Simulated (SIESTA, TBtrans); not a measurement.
# 5 atomic layers of GaAs(001), As-terminated, between Au(100) leads (relaxed at zero bias, lead layers held): electron transport, first of a series, part 2 of 4

How does the conductance change along a series of junctions, the first being 5 atomic layers of GaAs(001), As-terminated, between Au(100) leads (relaxed at zero bias, lead layers held)? The current runs along the third cell vector; the first and last atoms are layers of the leads.

SIESTA 5.4.2 and TBtrans 5.4.2; PBE, numerical atomic orbitals (DZP), PseudoDojo norm-conserving files converted to PSML; Green functions with half-infinite leads (the session's first sound run).

So far. Step 2 (Relaxation with the leads held): The path lists 7 of the run's 8 geometries; the energy of the last one is missing from the table. From the first geometry to the last the energy changes by -0.380 eV.

**3. One principal layer of the lead**

This step: PBE, numerical atomic orbitals (DZP), PseudoDojo norm-conserving files converted to PSML; periodic bulk run (SIESTA 5.4.2).

System of this step: principal layer of the lead. The cell holds 8 atoms: 8 Au. Its edges and angles: a = 4.170 Å, b = 4.170 Å, c = 8.340 Å, α = 90.0°, β = 90.0°, γ = 90.0°. The structure's axis is c.

First the electrode alone: a periodic run of one principal layer, saved for the self-energies. Its Fermi level is the reference for all that follows.

ELEC.fdf reads:

```
SystemLabel ELEC
NumberOfAtoms 8
NumberOfSpecies 3
%block ChemicalSpeciesLabel
  1 79 Au
  2 33 As
  3 31 Ga
%endblock ChemicalSpeciesLabel
LatticeConstant 1.0 Ang
%block LatticeVectors
  4.170000 0.000000 0.000000
  0.000000 4.170000 0.000000
  0.000000 0.000000 8.340000
%endblock LatticeVectors
AtomicCoordinatesFormat Ang
%block AtomicCoordinatesAndAtomicSpecies
  0.000000 0.000000 1.042500 1
  2.085000 2.085000 1.042500 1
  2.085000 0.000000 3.127500 1
  0.000000 2.085000 3.127500 1
  0.000000 0.000000 5.212500 1
  2.085000 2.085000 5.212500 1
  2.085000 0.000000 7.297500 1
  0.000000 2.085000 7.297500 1
%endblock AtomicCoordinatesAndAtomicSpecies
XC.Functional GGA
XC.Authors PBE
PAO.BasisSize DZP
PAO.EnergyShift 0.01 Ry
PAO.SplitNorm 0.15
Mesh.Cutoff 300 Ry
ElectronicTemperature 300 K
Spin non-polarized
MaxSCFIterations 200
SCF.MustConverge true
SCF.DM.Tolerance 0.0001
SCF.H.Tolerance 0.001 eV
SCF.Mixer.Method Pulay
SCF.Mixer.Weight 0.05
SCF.Mixer.History 10
WriteMullikenPop 1
%block kgrid.MonkhorstPack
  6 0 0 0.0
  0 6 0 0.0
  0 0 12 0.0
%endblock kgrid.MonkhorstPack
Diag.ParallelOverK true
TS.HS.Save true
TS.DE.Save true
```

Command:

```
$ OMP_NUM_THREADS=1 mpirun -n 4 siesta ELEC.fdf > s0.lead.out
```

Output:

```text
[set-up: chosen lines alone; mixer, timer, moment and ruler lines and repeats of a warning are left out throughout]
                           *  WELCOME TO SIESTA  *
reinit: Reading from file ELEC.fdf
reinit: System Label: ELEC
Semicore shell(s) with  8 electrons included in the valence for Au
Semicore shell(s) with 10 electrons included in the valence for As
Semicore shell(s) with 10 electrons included in the valence for Ga
%block PAO.Basis                 # Define Basis set
# WARNING: This information might be incomplete!
Au                    5                    # Species label, number of l-shells
 n=5   0   1                         # n, l, Nzeta
   2.437
   1.000
 n=6   0   2                         # n, l, Nzeta
   6.130      4.444
   1.000      1.000
 n=5   1   1                         # n, l, Nzeta
   2.867
   1.000
 n=6   1   1                         # n, l, Nzeta
   6.130
   1.000
 n=5   2   2                         # n, l, Nzeta
   4.668      3.122
   1.000      1.000
As                    4                    # Species label, number of l-shells
 n=4   0   2                         # n, l, Nzeta
   4.878      3.442
   1.000      1.000
 n=4   1   2                         # n, l, Nzeta
   6.330      4.543
   1.000      1.000
 n=3   2   1                         # n, l, Nzeta
   2.547
   1.000
 n=4   2   1                         # n, l, Nzeta
   6.330
   1.000
Ga                    4                    # Species label, number of l-shells
 n=4   0   2                         # n, l, Nzeta
   5.761      4.135
   1.000      1.000
 n=4   1   2                         # n, l, Nzeta
   7.969      5.866
   1.000      1.000
 n=3   2   1                         # n, l, Nzeta
   3.094
   1.000
 n=4   2   1                         # n, l, Nzeta
   7.969
   1.000
%endblock PAO.Basis
siesta: System type = bulk
initatomlists: Number of atoms, orbitals, and projectors:      8   152   200
redata: Spin configuration                          = none
redata: Mesh Cutoff                                 =   300.0000 Ry
redata: Max. number of SCF Iter                     =      200
Total number of electrons:   152.000000
siesta: k-grid: Number of k-points = 240
Attempting to read DM from file... Failed...
InitMesh: MESH = 48 x 48 x 90 = 207360
InitMesh: Mesh cutoff (required, used) =   300.000   321.851 Ry
[...]
iscf     Eharris(eV)        E_KS(eV)     FreeEng(eV)     dDmax    Ef(eV) dHmax(eV)
   scf:    1   -32185.910798   -32225.055074   -32225.065596  1.796731  0.693016 11.990292
   scf:    2   -32236.641173   -32230.953244   -32230.963551  0.103014  0.419524 10.613905
   scf:    3   -32260.927681   -32251.847213   -32251.854933  0.662901 -1.443272  0.136670
   scf:    4   -32251.781225   -32251.820534   -32251.828362  0.018868 -1.514937  0.263518
   scf:    5   -32251.868657   -32251.850413   -32251.858054  0.016492 -1.559256  0.049754
   scf:    6   -32251.846700   -32251.849534   -32251.857133  0.007368 -1.545263  0.079564
   scf:    7   -32251.851424   -32251.850924   -32251.858540  0.005021 -1.556453  0.006072
   scf:    8   -32251.850931   -32251.850928   -32251.858544  0.000086 -1.556121  0.004432
   scf:    9   -32251.850934   -32251.850932   -32251.858548  0.000234 -1.555548  0.000206
mix: Pulay -- inversion failed, > SVD [rank/size] 4 / 8
   scf:   10   -32251.850932   -32251.850932   -32251.858548  0.000015 -1.555529  0.000039
SCF Convergence by DM+H criterion
max |DM_out - DM_in|         :     0.0000152629
max |H_out - H_in|      (eV) :     0.0000392254
SCF cycle converged after 10 iterations
[...]
siesta: E_KS(eV) =           -32251.8509
[...]
Max    0.027534    constrained
[...]
siesta: Final energy (eV):
siesta:  Band Struct. =   -5007.517998
siesta:       Kinetic =    9241.663714
siesta:       Hartree =    5919.499755
siesta:         Edftu =       0.000000
siesta:       Eso     =       0.000000
siesta:    Ext. field =       0.000000
siesta:         Exch. =   -5336.336540
siesta:         Corr. =    -329.981033
siesta:     Bulk bias =       0.000000
siesta:   Exch.-corr. =   -5666.317573
siesta:  Ion-electron =  -22022.383013
siesta:       Ion-ion =  -19724.313815
siesta:       Ekinion =       0.000000
siesta: D3 dispersion =       0.000000
siesta:         Total =  -32251.850932
siesta:         Fermi =      -1.555529
[...]
WARNING: BASIS_ENTHALPY and BASIS_HARRIS_ENTHALPY files are deprecated. They will be removed in future releases.
[...]
Mulliken Atomic Populations:
Atom #   charge [q] valence [e]  Species
     1    -0.000000   19.000000  Au
     2    -0.000000   19.000000  Au
     3    -0.000000   19.000000  Au
     4    -0.000000   19.000000  Au
     5     0.000000   19.000000  Au
     6     0.000000   19.000000  Au
     7     0.000000   19.000000  Au
     8     0.000000   19.000000  Au
--------------------
 Total     0.000000
[...]
Job completed
Job completed
```

The job ended after 18 s (4 MPI ranks of Arm Neoverse V1, shared host; peak memory 0.79 GiB).

Numbers from this step:

```
free energy                                    : -32251.8585 eV
Fermi energy                                   : -1.556 eV
orbitals                                       : 152
largest coupling past the next principal layer : 0 eV
```

SIESTA lists orbital radii in bohr. The longest on the lead's atoms, 6.13 bohr, is 3.24 Å, so two such orbitals overlap up to 6.49 Å; the nearest atoms of layers two apart are 10.63 Å apart. The projectors of the pseudopotentials let the Hamiltonian reach a little farther than the overlap.

The open system couples each principal layer to its neighbours alone. The stored Hamiltonian has no element past the next layer.

**4. Self-consistent junction, 0 V, 31 atoms, case layers 5**

This step: PBE, numerical atomic orbitals (DZP), PseudoDojo norm-conserving files converted to PSML; periodic run of the junction (SIESTA 5.4.2).

System of this step: 5 atomic layers of GaAs(001), As-terminated, between Au(100) leads as built, then relaxed. The cell holds 31 atoms: 26 Au, 3 As and 2 Ga. Its edges and angles: a = 4.170 Å, b = 4.170 Å, c = 33.843 Å, α = 90.0°, β = 90.0°, γ = 90.0°. Regions: left electrode layer, 8 atoms (8 Au); scattering region, 15 atoms (10 Au, 3 As and 2 Ga); right electrode layer, 8 atoms (8 Au). The structure's axis is c.

The junction runs as a periodic cell, and its Hamiltonian is saved for the transmission.

DEV.fdf reads:

```
SystemLabel DEV
NumberOfAtoms 31
NumberOfSpecies 3
%block ChemicalSpeciesLabel
  1 79 Au
  2 33 As
  3 31 Ga
%endblock ChemicalSpeciesLabel
LatticeConstant 1.0 Ang
%block LatticeVectors
  4.170000 0.000000 0.000000
  0.000000 4.170000 0.000000
  0.000000 0.000000 33.843498
%endblock LatticeVectors
AtomicCoordinatesFormat Ang
%block AtomicCoordinatesAndAtomicSpecies
  0.000000 0.000000 1.042500 1
  2.085000 2.085000 1.042500 1
  2.085000 0.000000 3.127500 1
  0.000000 2.085000 3.127500 1
  0.000000 0.000000 5.212500 1
  2.085000 2.085000 5.212500 1
  2.085000 0.000000 7.297500 1
  0.000000 2.085000 7.297500 1
  0.000000 -0.000000 9.326608 1
  2.085000 2.085000 9.318422 1
  2.085000 0.000000 11.233448 1
  -0.000000 2.085000 11.528493 1
  -0.000000 0.000000 13.131986 2
  2.085000 -0.000000 14.526951 3
  2.085000 2.085000 15.884419 2
  0.000000 2.085000 17.236448 3
  0.000000 -0.000000 18.624215 2
  2.085000 -0.000000 20.227035 1
  0.000000 2.085000 20.523645 1
  -0.000000 0.000000 22.452719 1
  2.085000 2.085000 22.467925 1
  2.085000 0.000000 24.504278 1
  0.000000 2.085000 24.506622 1
  0.000000 0.000000 26.545998 1
  2.085000 2.085000 26.545998 1
  2.085000 0.000000 28.630998 1
  0.000000 2.085000 28.630998 1
  0.000000 0.000000 30.715998 1
  2.085000 2.085000 30.715998 1
  2.085000 0.000000 32.800998 1
  0.000000 2.085000 32.800998 1
%endblock AtomicCoordinatesAndAtomicSpecies
XC.Functional GGA
XC.Authors PBE
PAO.BasisSize DZP
PAO.EnergyShift 0.01 Ry
PAO.SplitNorm 0.15
Mesh.Cutoff 300 Ry
ElectronicTemperature 300 K
Spin non-polarized
MaxSCFIterations 200
SCF.MustConverge true
SCF.DM.Tolerance 0.0001
SCF.H.Tolerance 0.001 eV
SCF.Mixer.Method Pulay
SCF.Mixer.Weight 0.05
SCF.Mixer.History 10
WriteMullikenPop 1
%block kgrid.MonkhorstPack
  6 0 0 0.0
  0 6 0 0.0
  0 0 2 0.0
%endblock kgrid.MonkhorstPack
%block TS.Elecs
  Left
  Right
%endblock TS.Elecs
%block TS.Elec.Left
  HS ELEC.TSHS
  DM-init bulk
  chemical-potential Left
  semi-inf-direction -A3
  electrode-position 1
  bulk true
  Eta 0.0001 eV
  Out-of-core true
  tbt.Out-of-core false
%endblock TS.Elec.Left
%block TS.Elec.Right
  HS ELEC.TSHS
  DM-init bulk
  chemical-potential Right
  semi-inf-direction +A3
  electrode-position end -1
  bulk true
  Eta 0.0001 eV
  Out-of-core true
  tbt.Out-of-core false
%endblock TS.Elec.Right
%block TS.ChemPots
  Left
  Right
%endblock TS.ChemPots
%block TS.ChemPot.Left
  mu V/2
  contour.eq
    begin
      C-Left
      T-Left
    end
%endblock TS.ChemPot.Left
%block TS.Contour.C-Left
  part circle
  from -130.0 eV + V/2 to -10 kT + V/2
  points 40
  method g-legendre
%endblock TS.Contour.C-Left
%block TS.Contour.T-Left
  part tail
  from prev to inf
  points 10
  method g-fermi
%endblock TS.Contour.T-Left
%block TS.ChemPot.Right
  mu -V/2
  contour.eq
    begin
      C-Right
      T-Right
    end
%endblock TS.ChemPot.Right
%block TS.Contour.C-Right
  part circle
  from -130.0 eV - V/2 to -10 kT - V/2
  points 40
  method g-legendre
%endblock TS.Contour.C-Right
%block TS.Contour.T-Right
  part tail
  from prev to inf
  points 10
  method g-fermi
%endblock TS.Contour.T-Right
TS.Elecs.Neglect.Principal true
TS.Contours.Eq.Pole 2.5 eV
%block TS.Contours.nEq
  neq
%endblock TS.Contours.nEq
%block TS.Contour.nEq.neq
  part line
  from -|V|/2 - 5 kT to |V|/2 + 5 kT
  delta 0.02 eV
  method mid-rule
%endblock TS.Contour.nEq.neq
Diag.ParallelOverK true
SaveElectrostaticPotential true
DM.UseSaveDM true
SolutionMethod diagon
TS.HS.Save true
```

Command:

```
$ OMP_NUM_THREADS=1 mpirun -n 4 siesta DEV.fdf > s0.scf0.out
```

Output:

```text
[set-up: chosen lines alone; mixer, timer, moment and ruler lines and repeats of a warning are left out throughout]
                           *  WELCOME TO SIESTA  *
reinit: Reading from file DEV.fdf
reinit: System Label: DEV
Semicore shell(s) with  8 electrons included in the valence for Au
Semicore shell(s) with 10 electrons included in the valence for As
Semicore shell(s) with 10 electrons included in the valence for Ga
# WARNING: This information might be incomplete!
siesta: System type = bulk
initatomlists: Number of atoms, orbitals, and projectors:     31   584   740
redata: Spin configuration                          = none
redata: Mesh Cutoff                                 =   300.0000 Ry
redata: Max. number of SCF Iter                     =      200
Total number of electrons:   565.000000
siesta: k-grid: Number of k-points = 46
Attempting to read DM from file... Failed...
InitMesh: MESH = 48 x 48 x 360 = 829440
InitMesh: Mesh cutoff (required, used) =   300.000   312.721 Ry
[...]
iscf     Eharris(eV)        E_KS(eV)     FreeEng(eV)     dDmax    Ef(eV) dHmax(eV)
   scf:    1  -115533.596632  -116923.575323  -116923.596763  1.738492  0.046428170.001168
   scf:    2   -78253.237151  -105849.898564  -105849.940128  8.453879  0.848788618.728660
   scf:    3  -116328.124763  -117515.276221  -117515.299810  8.627500 -0.371353 58.555976
   scf:    4  -117596.567522  -117574.753544  -117574.784454  0.254498 -0.490249 21.030569
   scf:    5  -117566.513444  -117578.646254  -117578.671953  0.138881 -0.629556 27.607784
   scf:    6  -117605.528691  -117596.670053  -117596.699644  0.108861 -0.765680  8.305116
   scf:    7  -117643.369860  -117627.900440  -117627.919143  0.418814 -1.607820 13.424905
   scf:    8  -117634.534715  -117632.768541  -117632.790998  0.134421 -1.805033  2.949743
   scf:    9  -117631.842093  -117632.636561  -117632.660568  0.054229 -1.878731  4.224458
   scf:   10  -117633.151642  -117633.122443  -117633.144109  0.042930 -1.894832  0.998652
   scf:   11  -117632.998855  -117633.092450  -117633.113361  0.008752 -1.900267  2.230190
   scf:   12  -117633.174482  -117633.143320  -117633.164933  0.013875 -1.922351  1.192396
   scf:   13  -117633.157636  -117633.166487  -117633.188887  0.008036 -1.931313  0.230248
   scf:   14  -117633.157562  -117633.167336  -117633.189580  0.008811 -1.941615  0.644844
   scf:   15  -117633.176200  -117633.172797  -117633.195280  0.003534 -1.948053  0.317713
   scf:   16  -117633.175315  -117633.174557  -117633.197173  0.003377 -1.953977  0.042682
   scf:   17  -117633.174666  -117633.174618  -117633.197241  0.000571 -1.955281  0.032455
   scf:   18  -117633.174962  -117633.174817  -117633.197422  0.001351 -1.957396  0.019152
   scf:   19  -117633.174870  -117633.174848  -117633.197454  0.000609 -1.957910  0.014871
   scf:   20  -117633.174969  -117633.174912  -117633.197496  0.000848 -1.958756  0.006746
   scf:   21  -117633.174964  -117633.174939  -117633.197511  0.000703 -1.959641  0.006111
   scf:   22  -117633.174948  -117633.174944  -117633.197512  0.000174 -1.959811  0.005571
   scf:   23  -117633.174946  -117633.174945  -117633.197513  0.000096 -1.959881  0.003944
   scf:   24  -117633.174944  -117633.174945  -117633.197514  0.000104 -1.960043  0.003518
   scf:   25  -117633.174941  -117633.174943  -117633.197514  0.000050 -1.960160  0.001925
   scf:   26  -117633.174941  -117633.174942  -117633.197515  0.000016 -1.960209  0.001640
   scf:   27  -117633.174940  -117633.174941  -117633.197515  0.000022 -1.960228  0.001002
   scf:   28  -117633.174940  -117633.174940  -117633.197515  0.000018 -1.960239  0.000449
SCF Convergence by DM+H criterion
max |DM_out - DM_in|         :     0.0000184918
max |H_out - H_in|      (eV) :     0.0004489197
SCF cycle converged after 28 iterations
[...]
siesta: E_KS(eV) =          -117633.1749
[...]
Max    0.296067    constrained
[...]
siesta: Final energy (eV):
siesta:  Band Struct. =  -18126.843387
siesta:       Kinetic =   39694.111306
siesta:       Hartree =   52334.803887
siesta:         Edftu =       0.000000
siesta:       Eso     =       0.000000
siesta:    Ext. field =       0.000000
siesta:         Exch. =  -20267.153795
siesta:         Corr. =   -1231.653763
siesta:     Bulk bias =       0.000000
siesta:   Exch.-corr. =  -21498.807558
siesta:  Ion-electron = -147227.830823
siesta:       Ion-ion =  -40935.451753
siesta:       Ekinion =       0.000000
siesta: D3 dispersion =       0.000000
siesta:         Total = -117633.174940
siesta:         Fermi =      -1.960239
siesta: Atomic forces (eV/Ang):
siesta:      1   -0.000000    0.000000   -0.002859
siesta:      2    0.000000    0.000000   -0.016506
siesta:      3    0.000000    0.000000   -0.012122
siesta:      4   -0.000000    0.000000   -0.004625
siesta:      5   -0.000000    0.000000    0.055189
siesta:      6    0.000000    0.000000   -0.037666
siesta:      7    0.000000    0.000000   -0.296067
siesta:      8    0.000000    0.000000   -0.295926
siesta:      9   -0.000000    0.000000    0.005774
siesta:     10   -0.000000    0.000000   -0.076989
siesta:     11    0.000000    0.000000    0.049648
siesta:     12   -0.000000    0.000000   -0.044960
siesta:     13    0.000000   -0.000000   -0.195797
siesta:     14   -0.000000    0.000000   -0.057349
siesta:     15   -0.000000    0.000000   -0.027535
siesta:     16   -0.000000    0.000000    0.047874
siesta:     17    0.000000   -0.000000    0.241236
siesta:     18    0.000000    0.000000    0.104542
siesta:     19    0.000000    0.000000    0.094858
siesta:     20    0.000000    0.000000   -0.005213
siesta:     21    0.000000   -0.000000    0.029693
siesta:     22    0.000000   -0.000000    0.006619
siesta:     23    0.000000   -0.000000    0.004193
siesta:     24   -0.000000   -0.000000    0.145528
siesta:     25    0.000000   -0.000000    0.238523
siesta:     26    0.000000    0.000000   -0.000836
siesta:     27   -0.000000    0.000000    0.005428
siesta:     28    0.000000   -0.000000   -0.001071
siesta:     29    0.000000   -0.000000    0.014100
siesta:     30    0.000000    0.000000    0.008958
siesta:     31    0.000000   -0.000000    0.000988
siesta: ----------------------------------------
siesta:    Tot   -0.000000    0.000000   -0.022367
[...]
WARNING: BASIS_ENTHALPY and BASIS_HARRIS_ENTHALPY files are deprecated. They will be removed in future releases.
[...]
Mulliken Atomic Populations:
Atom #   charge [q] valence [e]  Species
     1    -0.001564   19.001564  Au
     2    -0.000146   19.000146  Au
     3     0.000218   18.999782  Au
     4    -0.000420   19.000420  Au
     5     0.005640   18.994360  Au
     6     0.005924   18.994076  Au
     7    -0.001930   19.001930  Au
     8    -0.007709   19.007709  Au
     9     0.008904   18.991096  Au
    10    -0.009762   19.009762  Au
    11     0.025423   18.974577  Au
    12     0.175924   18.824076  Au
    13     0.108147   14.891853  As
    14    -0.619396   13.619396  Ga
    15     0.620789   14.379211  As
    16    -0.625182   13.625182  Ga
    17     0.107494   14.892506  As
    18     0.176635   18.823365  Au
    19     0.024666   18.975334  Au
    20     0.014835   18.985165  Au
    21    -0.002321   19.002321  Au
    22    -0.011368   19.011368  Au
    23    -0.005078   19.005078  Au
    24     0.002350   18.997650  Au
    25     0.002766   18.997234  Au
    26     0.001808   18.998192  Au
    27     0.002466   18.997534  Au
    28    -0.001407   19.001407  Au
    29    -0.000210   19.000210  Au
    30     0.001264   18.998736  Au
    31     0.001241   18.998759  Au
--------------------
 Total    -0.000000
[...]
Job completed
Job completed
```

The job ended after 5 min (4 MPI ranks; peak memory 1.3 GiB).

Numbers from this step:

```
free energy  : -117633.1975 eV
Fermi energy : -1.960 eV
orbitals     : 584
lead step    : -0.01712 eV
```

This run is periodic; the leads' self-energies come in only at the next step. Counted from each run's Fermi level, the end layer's on-site energies lie 0.017 eV from those of the bulk electrode, a small step on average.

(Part 2 of 4 ends here.)

[Logs are printed without paths, hosts, clocks, repeated set-up lines and the standing remarks that a program may print on its own settings, such as how far it seeks lower states.]

[Hosts, paths, dates, database ids (printed as entryN), source tags and the programs' standing remarks are cut or masked in the printed files.]

[The hand estimate by Mott's formula is printed only where it lies within 25 % of the full integral.]
